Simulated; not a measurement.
# Simulated STM of Cu(211), part 2 of 4

Wanted: filled- and empty-state images of Cu(211).

Plane-wave DFT, r2SCAN, built-in PAW (the session's first sound run).

So far, work function, upper face (eV): step 2 (relaxing the slab) 4.53.

## (3) Images and spectra

This step: plane-wave DFT, r2SCAN, built-in PAW; Tersoff-Hamann images.

In the Tersoff-Hamann model the current follows the density of the states between the Fermi level and the bias, at the tip's place. That density is a faint tail, so the mesh is dense, empty bands are added and converged tightly, and narrow windows give the spectrum.

input.yaml reads:

```yaml
crystal:
  lattice:
    - [2.55265548, 0.0, 0.0]
    - [0.0, 6.25270342, 0.0]
    - [0.0, 0.0, 25.8426579714]
  atoms:
    - { symbol: Cu, position: [0.5, 0.0, 0.3289135355] }
    - { symbol: Cu, position: [0.0, 0.66666667, 0.3574279462] }
    - { symbol: Cu, position: [0.5, 0.33333333, 0.385942357] }
    - { symbol: Cu, position: [0.0, 0.0, 0.4144567677] }
    - { symbol: Cu, position: [0.5, 0.6631823462, 0.4415989745] }
    - { symbol: Cu, position: [0.0, 0.3310457879, 0.4701656974] }
    - { symbol: Cu, position: [0.5, -0.0032685115, 0.4975835956] }
    - { symbol: Cu, position: [0.0, 0.6631235676, 0.5261332552] }
    - { symbol: Cu, position: [0.5, 0.33224107, 0.5539223009] }
    - { symbol: Cu, position: [0.0, -0.0063517403, 0.5807109945] }
    - { symbol: Cu, position: [0.5, 0.6646967732, 0.6119013946] }
    - { symbol: Cu, position: [0.0, 0.3357961743, 0.6368575378] }
    - { symbol: Cu, position: [0.5, 0.0107449947, 0.6605481925] }
kpoints:
  mp_grid: { grid: [24, 10, 1] }
hamiltonian:
  xc: r2scan
scf:
  occupations: { method: fermi_dirac, width: 0.05 }
  convergence: { dr2_threshold: 1.0e-09 }
  n_extra_bands: 26
efield:
  axis: 3
  dipole_correction: true
  ramp_position: 0.97
  ramp_width: 0.06
output:
  band_densities:
    - { e_range: [-0.3, 0] }
    - { e_range: [-1.0, 0] }
    - { e_range: [-2.0, 0] }
    - { e_range: [0, 0.3] }
    - { e_range: [0, 1.0] }
    - { e_range: [0, 2.0] }
    - { e_range: [-2.0, -1.8] }
    - { e_range: [-1.8, -1.6] }
    - { e_range: [-1.6, -1.4] }
    - { e_range: [-1.4, -1.2] }
    - { e_range: [-1.2, -1.0] }
    - { e_range: [-1.0, -0.8] }
    - { e_range: [-0.8, -0.6] }
    - { e_range: [-0.6, -0.4] }
    - { e_range: [-0.4, -0.2] }
    - { e_range: [-0.2, 0.0] }
    - { e_range: [0.0, 0.2] }
    - { e_range: [0.2, 0.4] }
    - { e_range: [0.4, 0.6] }
    - { e_range: [0.6, 0.8] }
    - { e_range: [0.8, 1.0] }
    - { e_range: [1.0, 1.2] }
    - { e_range: [1.2, 1.4] }
    - { e_range: [1.4, 1.6] }
    - { e_range: [1.6, 1.8] }
    - { e_range: [1.8, 2.0] }
  band_residual_tolerance: 0.0001
  dos: { projected: true, e_range: [-5, 4] }
  write_potential: true
  write_density: true
  volumetric_format: npy
```

Run with:

```
dft run input.yaml --threads 4 --pin off --max-ram 12288MiB --backend cpu --events-out ev --progress --plain --runs-dir out
```

Numbers of over 12 decimals in the logs are rounded to 6 here.

Log:

```text
[...]
Crystal: 13 atoms, lattice volume = 412.475 Å³
Basis set: ecut = 500 eV, 10553 PW (Γ), exchange–correlation on 80×192×768 points (64 copies of the dense FFT grid, shifted against one another)
Bands: 150, of which v1, the nominal top of the filled ones, is band 124 counted from 1 (123 counted from 0)
Symmetry: 2 space group operations
[...]
k-points: 78 of 240 (time reversal used)
[...]
SCF iter   1: F=—  HF=-86202.678512 eV  |F-HF|=—  |Δ(HF+E_count)|=         —  Δρ=2.58e-2  dr2=1.58e0  dr2_τ=1.22e-2  ethr=1.77e-3  p=-0.004 e·Å  D=-1.75e-3 V/Å  ΔV_dip=0.05 eV  dr2_dipole=4.17e-3  V_vac-E_F(+/−)=4.78/4.74 eV  ⟨swp⟩=7.1  Hψ=48373  notcnv=0  defer=782
[...]
SCF iter  19: F=-86202.444776 eV  HF=-86202.444776 eV  |F-HF|=3.78e-10  |Δ(HF+E_count)|=  6.98e-10  Δρ=1.92e-7  dr2=8.40e-10  dr2_τ=6.25e-13  ethr=1.00e-12  p=-0.004 e·Å  D=-1.97e-3 V/Å  ΔV_dip=0.05 eV  dr2_dipole=1.37e-10  V_vac-E_F(+/−)=4.55/4.50 eV  ⟨swp⟩=7.4  Hψ=31678  notcnv=0
SCF 1 converged in 19 iterations: F = -86202.444776 eV  dr2 = 8.40e-10
[...]
SCF converged after 19 iterations
[...]
Free energy (F): -86202.444776 eV
[...]
Internal energy: -86202.412858 eV  (E = F + TS)
E sigma→0 (E₀):  -86202.428817 eV
Entropy (-TS):   -0.031918 eV (-2.455 meV/atom)
Fermi energy:    3.352575 eV
Dipole field:    D = -0.001960 V/Å  (p = -0.004469 e·Å, saw-weighted, corrected)
Work function:   Φ+ = 4.5530 eV   Φ− = 4.5023 eV
[...]
--- Band table (eV; the first three rows and the last of 78) ---
  k-point 0: bands = [... 120 lower, 1.7943, 1.8921, 1.9044, 2.1800, 2.2068, 2.7154, 3.2010, 3.4951, ... 22 higher]
  k-point 1: bands = [... 120 lower, 1.7947, 1.8873, 1.9001, 1.9062, 2.4875, 2.6247, 3.0840, 3.9334, ... 22 higher]
  k-point 2: bands = [... 120 lower, 1.7959, 1.8744, 1.8891, 1.9720, 2.1319, 3.0021, 3.2666, 3.4552, ... 22 higher]
  k-point 77: bands = [... 120 lower, 3.3953, 3.6237, 3.6439, 3.9836, 4.2093, 4.7537, 5.3880, 6.2517, ... 22 higher]
--- Band densities, each state counted as filled ---
  window                                       electrons  max residual (eV)  cut levels
  e_range: [-0.3, 0]                            1.358333             1.9e-6           0
  e_range: [-1, 0]                              4.266667             1.9e-6           0
  e_range: [-2, 0]                             35.391667             2.3e-6           0
  e_range: [0, 0.3]                             1.075000             6.8e-6           0
  e_range: [0, 1]                               3.875000             1.1e-5           0
  e_range: [0, 2]                               7.775000             1.6e-5           0
  e_range: [-2, -1.8]                          10.891667             2.3e-6           0
  e_range: [-1.8, -1.6]                        13.041667             2.1e-6           0
  e_range: [-1.6, -1.4]                         5.100000             1.8e-6           0
  e_range: [-1.4, -1.2]                         1.125000             1.7e-6           0
  e_range: [-1.2, -1]                           0.966667             1.5e-6           0
  e_range: [-1, -0.8]                           0.891667             1.8e-6           0
  e_range: [-0.8, -0.6]                         0.858333             1.6e-6           0
  e_range: [-0.6, -0.4]                         0.800000             1.9e-6           0
  e_range: [-0.4, -0.2]                         0.958333             1.3e-6           0
  e_range: [-0.2, 0]                            0.758333             1.9e-6           0
  e_range: [0, 0.2]                             0.675000             5.8e-6           0
  e_range: [0.2, 0.4]                           1.016667             6.8e-6           0
  e_range: [0.4, 0.6]                           0.733333             7.8e-6           0
  e_range: [0.6, 0.8]                           0.725000             1.1e-5           0
  e_range: [0.8, 1]                             0.725000             9.3e-6           0
  e_range: [1, 1.2]                             0.766667             1.2e-5           0
  e_range: [1.2, 1.4]                           0.833333             1.4e-5           0
  e_range: [1.4, 1.6]                           0.658333             1.6e-5           0
  e_range: [1.6, 1.8]                           0.650000             1.4e-5           0
  e_range: [1.8, 2]                             0.991667             1.5e-5           0
```

Run time: 12 min. Hardware: 4 threads of Arm Neoverse V1, shared host; peak memory 6.6 GiB.

In the SCF lines HF is the Harris–Foulkes energy and dr2 the Hartree energy of the density residual, in eV; the loop may stop once dr2 is under the threshold and the program's other checks hold. Hψ counts applications of the Hamiltonian.

This step gave:

```
energy at zero smearing        : -86202.4288 eV
work function, upper face      : 4.553 eV
work function, lower face      : 4.502 eV
dipole along the normal        : -0.004469 e·Å
decay constant at -0.3 V       : 1.148 Å⁻¹
decay constant at -1 V         : 1.188 Å⁻¹
decay constant at -2 V         : 1.241 Å⁻¹
decay constant at +0.3 V       : 1.135 Å⁻¹
decay constant at +1 V         : 1.118 Å⁻¹
decay constant at +2 V         : 1.006 Å⁻¹
step between the vacuum levels : 0.05066 eV
```

Tip height over the top atom over a1 and a2. Constant current at the density 7.359e-04 e/Å^3, sample bias +2 V.

Ten even steps from '_' (2.44 Å) to '@' (3.29 Å):
```
@@@@@@@@@@@@@@@@@@@@@@@@@@@@@@@@@@@@@@@@
%%%%%%%%%%%%%%%%%%%%%%%%%%%%%%%%%%%%%%%%
%%%%%%%%%%%%%%%%%%%%%%%%%%%%%%%%%%%%%%%%
########################################
++++++++++++++++++++++++++++++++++++++++
========================================
::::::::::::::::::::::::::::::::::::::::
........................................
________________________________________
________________________________________
________________________________________
________________________________________
........................................
::::::::::::::::::::::::::::::::::::::::
----------------------------------------
++++++++++++++++++++++++++++++++++++++++
****************************************
########################################
%%%%%%%%%%%%%%%%%%%%%%%%%%%%%%%%%%%%%%%%
%%%%%%%%%%%%%%%%%%%%%%%%%%%%%%%%%%%%%%%%
@@@@@@@@@@@@@@@@@@@@@@@@@@@@@@@@@@@@@@@@
@@@@@@@@@@@@@@@@@@@@@@@@@@@@@@@@@@@@@@@@
@@@@@@@@@@@@@@@@@@@@@@@@@@@@@@@@@@@@@@@@
@@@@@@@@@@@@@@@@@@@@@@@@@@@@@@@@@@@@@@@@
```
Columns: a1 from 0 to 0.95; rows upwards: a2 from 0 to 0.958.

Tip height over the top atom over a1 and a2. Constant current at the density 7.070e-05 e/Å^3, sample bias -0.3 V.

Ten even steps from '0' (2.62 Å) to '9' (3.22 Å):
```
99999999999999999999
88888888888888888888
77777777777777777777
66666666666666666666
55555555555555555555
33333333333333333333
22222222222222222222
11111111111111111111
00000000000000000000
00000000000000000000
00000000000000000000
00000000000000000000
11111111111111111111
22222222222222222222
44444333333333334444
55555555555555555555
66666666666666666666
77777777777777777777
88888888888888888888
88888888999998888888
99999999999999999999
99999999999999999999
99999999999999999999
99999999999999999999
```
Columns: a1 from 0 to 0.95; rows upwards: a2 from 0 to 0.958.

Tip height over the top atom over a1 and a2. Constant current at the density 2.288e-06 e/Å^3, sample bias -0.3 V.

Ten even steps from '_' (4.28 Å) to '@' (4.64 Å):
```
@@@@@@@@@@@@@@@@@@@@@@@@@@@@@@@@@@@@@@@@
%%%%%%%%%%%%%%%%%%%%%%%%%%%%%%%%%%%%%%%%
########################################
****************************************
++++++++++++++++++++++++++++++++++++++++
----------------------------------------
::::::::::::::::::::::::::::::::::::::::
........................................
________________________________________
________________________________________
________________________________________
________________________________________
........................................
::::::::::::::::::::::::::::::::::::::::
----------------------------------------
++++++++++++++++++++++++++++++++++++++++
****************************************
########################################
%%%%%%%%%%%%%%%%%%%%%%%%%%%%%%%%%%%%%%%%
@@@@@@@@@@@@@@@@@@@@@@@@@@@@@@@@@@@@@@@@
@@@@@@@@@@@@@@@@@@@@@@@@@@@@@@@@@@@@@@@@
@@@@@@@@@@@@@@@@@@@@@@@@@@@@@@@@@@@@@@@@
@@@@@@@@@@@@@@@@@@@@@@@@@@@@@@@@@@@@@@@@
@@@@@@@@@@@@@@@@@@@@@@@@@@@@@@@@@@@@@@@@
```
Columns: a1 from 0 to 0.95; rows upwards: a2 from 0 to 0.958.

Tip height over the top atom over a1 and a2. Constant current at the density 1.279e-04 e/Å^3, sample bias -1 V.

Values in Å, 12 rows by 16 columns, each cell a mean:
```
3.14 3.14 3.14 3.14 3.15 3.15 3.15 3.15 3.15 3.15 3.15 3.15 3.15 3.14 3.14 3.14
3.03 3.03 3.03 3.03 3.04 3.04 3.04 3.04 3.04 3.04 3.04 3.04 3.04 3.03 3.03 3.03
2.88 2.88 2.88 2.88 2.88 2.88 2.89 2.89 2.89 2.89 2.89 2.88 2.88 2.88 2.88 2.88
2.72 2.72 2.72 2.73 2.73 2.73 2.73 2.73 2.73 2.73 2.73 2.73 2.73 2.73 2.72 2.72
2.65 2.65 2.65 2.65 2.65 2.65 2.65 2.65 2.65 2.65 2.65 2.65 2.65 2.65 2.65 2.65
2.68 2.68 2.68 2.68 2.68 2.68 2.68 2.68 2.68 2.68 2.68 2.68 2.68 2.68 2.68 2.68
2.79 2.79 2.79 2.78 2.78 2.78 2.78 2.78 2.78 2.78 2.78 2.78 2.78 2.78 2.79 2.79
2.91 2.91 2.91 2.91 2.91 2.91 2.91 2.91 2.91 2.91 2.91 2.91 2.91 2.91 2.91 2.91
3.04 3.04 3.04 3.04 3.04 3.04 3.04 3.04 3.04 3.04 3.04 3.04 3.04 3.04 3.04 3.04
3.13 3.13 3.13 3.13 3.14 3.14 3.14 3.14 3.14 3.14 3.14 3.14 3.14 3.13 3.13 3.13
3.19 3.19 3.19 3.19 3.19 3.19 3.20 3.20 3.20 3.20 3.20 3.19 3.19 3.19 3.19 3.19
3.19 3.19 3.19 3.20 3.20 3.20 3.20 3.20 3.20 3.20 3.20 3.20 3.20 3.20 3.19 3.19
```
Columns: a1 from 0 to 0.95; rows upwards: a2 from 0 to 0.958.

Density over a1 and a2. Constant height 4.5 Å over the top atom, sample bias -2 V.

Values in units of 1e-6 e/Å³, 12 rows by 16 columns, each cell a mean:
```
7.0 7.0 7.0 7.0 7.1 7.1 7.1 7.1 7.1 7.1 7.1 7.1 7.0 7.0 7.0 7.0
5.8 5.8 5.9 5.9 5.9 5.9 5.9 5.9 5.9 5.9 5.9 5.9 5.9 5.9 5.9 5.8
4.6 4.6 4.6 4.6 4.6 4.6 4.6 4.6 4.6 4.6 4.6 4.6 4.6 4.6 4.6 4.6
3.6 3.6 3.6 3.6 3.6 3.6 3.6 3.6 3.6 3.6 3.6 3.6 3.6 3.6 3.6 3.6
3.1 3.1 3.1 3.1 3.1 3.1 3.1 3.1 3.1 3.1 3.1 3.1 3.1 3.1 3.1 3.1
3.1 3.1 3.1 3.1 3.1 3.1 3.1 3.1 3.1 3.1 3.1 3.1 3.1 3.1 3.1 3.1
3.6 3.6 3.6 3.6 3.6 3.6 3.6 3.6 3.6 3.6 3.6 3.6 3.6 3.6 3.6 3.6
4.4 4.4 4.4 4.4 4.4 4.4 4.4 4.4 4.4 4.4 4.4 4.4 4.4 4.4 4.4 4.4
5.6 5.6 5.6 5.6 5.6 5.6 5.6 5.6 5.6 5.6 5.6 5.6 5.6 5.6 5.6 5.6
6.7 6.7 6.7 6.7 6.7 6.7 6.7 6.7 6.7 6.7 6.7 6.7 6.7 6.7 6.7 6.7
7.5 7.5 7.5 7.5 7.6 7.6 7.6 7.6 7.6 7.6 7.6 7.6 7.6 7.5 7.5 7.5
7.7 7.7 7.7 7.7 7.7 7.7 7.7 7.7 7.7 7.7 7.7 7.7 7.7 7.7 7.7 7.7
```
Columns: a1 from 0 to 0.95; rows upwards: a2 from 0 to 0.958.

Local density of states 4 A over the top atom against energy, zero at the Fermi level; values in e/(Å³ eV):

| energy (eV) | mean over the cell | over Cu (atom 13) |
| --- | --- | --- |
| -1.90 | 5.1e-6 | 9.2e-6 |
| -1.70 | 9.0e-6 | 1.7e-5 |
| -1.50 | 5.7e-6 | 9.8e-6 |
| -1.30 | 5.6e-6 | 9.3e-6 |
| -1.10 | 5.0e-6 | 8.6e-6 |
| -0.90 | 5.4e-6 | 7.5e-6 |
| -0.70 | 6.4e-6 | 9.5e-6 |
| -0.50 | 8.1e-6 | 1.2e-5 |
| -0.30 | 1.4e-5 | 2.0e-5 |
| -0.10 | 2.6e-5 | 3.8e-5 |
| 0.10 | 2.0e-5 | 3.0e-5 |
| 0.30 | 3.0e-5 | 4.7e-5 |
| 0.50 | 2.8e-5 | 4.5e-5 |
| 0.70 | 2.7e-5 | 4.1e-5 |
| 0.90 | 2.7e-5 | 4.2e-5 |
| 1.10 | 4.9e-5 | 8.1e-5 |
| 1.30 | 6.8e-5 | 1.0e-4 |
| 1.50 | 6.0e-5 | 9.1e-5 |
| 1.70 | 4.3e-5 | 6.3e-5 |
| 1.90 | 1.4e-4 | 2.6e-4 |

States from -0.3 to 0 eV. Table of planar mean of the window's density by height over the top atom:

| height over the top atom (Å) | planar mean of the window's density (e/Å³) |
| --- | --- |
| 1.50 | 0.00159 |
| 1.75 | 1.0e-3 |
| 2.00 | 6.1e-4 |
| 2.25 | 3.6e-4 |
| 2.50 | 2.1e-4 |
| 2.75 | 1.2e-4 |
| 3.00 | 7.1e-5 |
| 3.25 | 4.0e-5 |
| 3.50 | 2.3e-5 |
| 3.75 | 1.3e-5 |
| 4.00 | 7.3e-6 |
| 4.25 | 4.1e-6 |
| 4.50 | 2.3e-6 |
| 4.75 | 1.3e-6 |
| 5.00 | 7.2e-7 |
| 5.25 | 4.0e-7 |
| 5.50 | 2.3e-7 |
| 5.75 | 1.3e-7 |
| 6.00 | 7.1e-8 |
| 6.25 | 4.0e-8 |
| 6.50 | 2.3e-8 |
| 6.75 | 1.3e-8 |
| 7.00 | 7.4e-9 |

Projected DOS per atom over height of the atomic layer and energy from the Fermi level. Layers: Cu Cu Cu Cu Cu Cu Cu Cu Cu Cu Cu Cu Cu from below.

Ten even steps from '_' (0.05 states/eV) to '@' (5.79 states/eV), each cell a mean:
```
__________________________
__________________________
__________________________
__________________________
__________________________
__________________________
__________________________
__________________________
__________________________
__________________________
__________________________
__________________________
__________________________
##**======------==--==++**
@@%%****++++++****++####@@
%%****==++++++++++==****##
**##**++++==========******
==++**++++**##**++++**++==
::----============--------
..::::------::----==::::::
....::==----------==::....
____..::::::::..::::....__
```
Columns: height of the atomic layer (Å) from 8.5 to 17.1 (not evenly spaced); rows upwards: energy from the Fermi level (eV) from -4.97 to 3.92.

Band density in the cb plane at fractional x = 0.500, with atoms of Cu within 0.2 Å of it.

Ten steps, logarithmic in the rise over the least value, from '0' (0.00 Å⁻³) to '9' (0.15 Å⁻³), each cell a mean:
```
01234578521222223489632222222576442100000000
01123444322222233345332222222344432100000000
00123333222222333333332223333333321100000000
00112333322223443333332223443333211000000000
00112233332234775333332223775332211000000000
00011233333235996333332224896322110000000000
00011223333334675333333223675322110000000000
00001122333333343322333333333322110000000000
00001122333333333322233333333332210000000000
00001122335532233333335533333332211000000000
00001122348953223333358853333333211000000000
00001122348963223333358953223333221000000000
00011223335642222333335643222333321100000000
00112333333332222333333332222233322100000000
00123443323322222333333322222233432100000000
01134456422222222466433222212576442110000000
01234589632222223599632222213797543110000000
```
Columns run along c (16.0 Å, from fractional 0.23 to 0.85 of the cell), rows up along b (6.3 Å). Atoms in or near the plane, at fractional coordinates: Cu at (0.33, 0.00), Cu at (0.39, 0.33), Cu at (0.44, 0.66), Cu at (0.50, 0.00), Cu at (0.55, 0.33), Cu at (0.61, 0.66), Cu at (0.66, 0.01).

Band density in the cb plane at fractional x = 0.500, with atoms of Cu within 0.2 Å of it.

Ten steps, logarithmic in the rise over the least value, from '0' (0.00 Å⁻³) to '9' (0.49 Å⁻³), each cell a mean:
```
00123578521222222488532222212576432100000000
00123444321122222345322222222344321100000000
00112332221222222233222222223333221000000000
00012232222223443322222223443332210000000000
00011223222224785322222223785322110000000000
00001223322225996322222224996322100000000000
00001122222224775222222223775322100000000000
00001122222222333222222223333322100000000000
00000112233322222222223322223222110000000000
00000112235532222222235532222222110000000000
00000112348962222222358953222332210000000000
00001122348962222222358963222332211000000000
00001122335642222222335642222233221000000000
00012233333332222222233322222223321000000000
00112343222222222233322222112233322100000000
00123466422222222366422222212576432100000000
00123589631222222599632222213798532100000000
```
Columns run along c (16.0 Å, from fractional 0.23 to 0.85 of the cell), rows up along b (6.3 Å). Atoms in or near the plane, at fractional coordinates: Cu at (0.33, 0.00), Cu at (0.39, 0.33), Cu at (0.44, 0.66), Cu at (0.50, 0.00), Cu at (0.55, 0.33), Cu at (0.61, 0.66), Cu at (0.66, 0.01).

(Part 2 of 4 ends here.)

[Logs are printed without paths, hosts, clocks, repeated set-up lines and the standing remarks that a program may print on its own settings, such as how far it seeks lower states.]

[Hosts, paths, dates, database ids (printed as entryN), source tags and the programs' standing remarks are cut or masked in the printed files.]
